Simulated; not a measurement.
# 3-layer Cl-GeGe-Cl chair (AA) in a perpendicular field, part 2 of 2

Aim: how the 3-layer Cl-GeGe-Cl chair (AA) screens a field along its normal, and what the field does to its bands. A positive field points along +c.

Plane-wave DFT, PBE-D3(BJ), built-in PAW (the session's first sound run).

So far. Step 8 (Atoms held, field 0.35 V/Å): The dipole is 0.570 e·Å. Step 9 (Response, atoms held): The induced dipole is that of a conductor 20.16 Å thick.

## 10. With spin-orbit coupling (continued)

The electronic bands at the labelled points (eV, zero at the Fermi level of the run, which the smearing sets inside the gap):

| point | band 123 | band 124 | band 125 | band 126 | band 127 | band 128 | band 129 | band 130 |
| --- | --- | --- | --- | --- | --- | --- | --- | --- |
| Γ | -0.05 | -0.05 | -0.03 | -0.03 | 0.03 | 0.03 | 0.05 | 0.05 |
| halfway | -0.18 | -0.18 | -0.16 | -0.16 | 0.70 | 0.70 | 0.71 | 0.71 |
| end | -0.33 | -0.33 | -0.30 | -0.30 | 1.34 | 1.34 | 1.36 | 1.36 |

The gap is 0.06 eV, with the valence edge 6.07 eV and the conduction edge 6.02 eV under the upper vacuum level.

## 11. With spin-orbit coupling, field -0.2 V/Å

The same in a field along the normal.

input.yaml reads:

```yaml
crystal:
  lattice:
    - [4.1462144274, 0.0, 0.0]
    - [-2.0731072137, 3.5907270237, 0.0]
    - [0.0, 0.0, 38.7421964355]
  atoms:
    - { symbol: Cl, position: [0.6666666667, 0.3333333333, 0.2323048466] }
    - { symbol: Ge, position: [0.6666666667, 0.3333333333, 0.2885457416] }
    - { symbol: Ge, position: [0.3333333333, 0.6666666667, 0.3064016071] }
    - { symbol: Cl, position: [0.3333333333, 0.6666666667, 0.3626342423] }
    - { symbol: Cl, position: [0.6666666667, 0.3333333333, 0.4348558793] }
    - { symbol: Ge, position: [0.6666666667, 0.3333333333, 0.4910887241] }
    - { symbol: Ge, position: [0.3333333333, 0.6666666667, 0.5089112759] }
    - { symbol: Cl, position: [0.3333333333, 0.6666666667, 0.5651441207] }
    - { symbol: Cl, position: [0.6666666667, 0.3333333333, 0.6373657577] }
    - { symbol: Ge, position: [0.6666666667, 0.3333333333, 0.6935983929] }
    - { symbol: Ge, position: [0.3333333333, 0.6666666667, 0.7114542584] }
    - { symbol: Cl, position: [0.3333333333, 0.6666666667, 0.7676951534] }
kpoints:
  mp_grid: { grid: [12, 12, 1] }
  band_path: { path: [[0, 0, 0], [0.12, 0, 0]], npoints: 24 }
hamiltonian:
  xc: pbe
  pseudopotentials: { kind: paw_fr }
magnetization:
  noncollinear: true
  spin_orbit: true
scf:
  occupations: { method: fermi_dirac, width: 0.02585 }
  convergence: { dr2_threshold: 1.0e-09 }
efield:
  axis: 3
  dipole_correction: true
  ramp_position: 0.967
  ramp_width: 0.0661
  amplitude: -0.2
output:
  write_potential: true
  write_density: true
  volumetric_format: npy
```

The run is started by

```bash
$ dft run input.yaml --threads 4 --pin off --max-ram 12288MiB --backend cpu --events-out ev --progress --plain --runs-dir out
```

Run time: 9.4 min. Hardware: 4 threads of Arm Neoverse V1, shared host; peak memory 7.1 GiB.

This step gave:

| Quantity | Value |
| --- | --- |
| energy at zero smearing | -32254.1896 eV |
| dipole along the normal | -0.3360 e·Å |

The dipole is -0.336 e·Å.

## 12. Varying the input

This step: plane-wave DFT, PBE-D3(BJ), built-in PAW.

An input spoilt on purpose, to show how the run answers: it repeats the earlier run at 0.1 V/Å with basis.ecutwfc to 120 eV, and scf.max_iter set to 50.

input.yaml: that of step 11 with these lines changed.

```diff
@@ -20,12 +20,12 @@
   mp_grid: { grid: [12, 12, 1] }
-  band_path: { path: [[0, 0, 0], [0.12, 0, 0]], npoints: 24 }
+  band_path:
+    path: [[0, 0, 0], [0.5, 0, 0], [0.33333333, 0.33333333, 0], [0, 0, 0]]
+    npoints: 16
 hamiltonian:
   xc: pbe
-  pseudopotentials: { kind: paw_fr }
-magnetization:
-  noncollinear: true
-  spin_orbit: true
+  dispersion: d3bj
 scf:
   occupations: { method: fermi_dirac, width: 0.02585 }
-  convergence: { dr2_threshold: 1.0e-09 }
+  convergence: { dr2_threshold: 1.0e-10 }
+  max_iter: 50
 efield:
@@ -35,3 +35,3 @@
   ramp_width: 0.0661
-  amplitude: -0.2
+  amplitude: 0.1
 output:
@@ -40 +40,3 @@
   volumetric_format: npy
+basis:
+  ecutwfc: "120 eV"
```

The job ended after 16 s (4 threads; peak memory 0.56 GiB).

| quantity | this run | earlier run | difference |
| --- | --- | --- | --- |
| dipole along the normal (e·Å) | 0.1782 | 0.1658 | 0.012 |

It moves by +0.0123 e·Å.

With this change the program also warns of density in the ramp of the sawtooth; these numbers are not the system's.

## 13. A changed input

This step: plane-wave DFT, PBE-D3(BJ), built-in PAW, but for the change named below.

Another changed input: it repeats the earlier run at 0.1 V/Å with magnetization to spin_polarized: true, total_charge to 1, scf.occupations.width from 0.02585 removed and scf.occupations.method from fermi_dirac to tetrahedron_uncorrected.

input.yaml, the sections that differ from step 12:

```yaml
crystal:
  lattice:
    - [4.1462144274, 0.0, 0.0]
    - [-2.0731072137, 3.5907270237, 0.0]
    - [0.0, 0.0, 38.7421964355]
  atoms:
    - { symbol: Cl, position: [0.6666666667, 0.3333333333, 0.2323048466], spin: 3.0 }
    - { symbol: Ge, position: [0.6666666667, 0.3333333333, 0.2885457416], spin: 2.0 }
    - { symbol: Ge, position: [0.3333333333, 0.6666666667, 0.3064016071], spin: 1.0 }
    - { symbol: Cl, position: [0.3333333333, 0.6666666667, 0.3626342423], spin: 3.0 }
    - { symbol: Cl, position: [0.6666666667, 0.3333333333, 0.4348558793], spin: 3.0 }
    - { symbol: Ge, position: [0.6666666667, 0.3333333333, 0.4910887241], spin: 2.0 }
    - { symbol: Ge, position: [0.3333333333, 0.6666666667, 0.5089112759], spin: 3.0 }
    - { symbol: Cl, position: [0.3333333333, 0.6666666667, 0.5651441207], spin: 2.0 }
    - { symbol: Cl, position: [0.6666666667, 0.3333333333, 0.6373657577], spin: 2.0 }
    - { symbol: Ge, position: [0.6666666667, 0.3333333333, 0.6935983929], spin: 3.0 }
    - { symbol: Ge, position: [0.3333333333, 0.6666666667, 0.7114542584], spin: 2.0 }
    - { symbol: Cl, position: [0.3333333333, 0.6666666667, 0.7676951534], spin: 2.0 }
scf:
  occupations: { method: tetrahedron_uncorrected }
  convergence: { dr2_threshold: 1.0e-10 }
magnetization:
  spin_polarized: true
total_charge: 1
# kpoints, hamiltonian, efield, output: as in step 12
# basis: removed
```

Elapsed: 0.03 s, on 4 threads; peak memory 0.032 GiB.

The input was rejected at the start.

The program's message: “Error: efield: with total_charge ≠ 0 without external_charges — the saw-weighted dipole of a charged cell depends on the ramp position (the isolated-slab reference a dipole correction restores does no …”

## 14. Results

| Quantity | Value |
| --- | --- |
| gap without field | 0.139 eV |
| ionisation energy, upper face | 6.16 eV |
| electron affinity, upper face | 6.02 eV |
| equivalent conductor thickness, atoms held | 20.2 Å |

What this shows: The induced dipole equals that of a perfect conductor 20.16 Å thick, while the outer atoms lie 20.74 Å apart; an out-of-plane ε follows only once a thickness t is chosen, by 1 − 1/ε = 20.16 Å / t. The gap of 0.14 eV is closed at 0.35 V/Å. With the field reversed the gap is closed at -0.2 V/Å. Semilocal functionals give gaps that are too small, and excitons are not included. The field series itself is without spin-orbit coupling.

[Logs are printed without paths, hosts, clocks, repeated set-up lines and the standing remarks that a program may print on its own settings, such as how far it seeks lower states.]

[Hosts, paths, dates, database ids (printed as entryN), source tags and the programs' standing remarks are cut or masked in the printed files.]

[Maps of the electrostatic potential energy from the program leave out the sawtooth potential of an applied field or a dipole correction, so their vacuum need not be flat; planar profiles and work functions include it.]
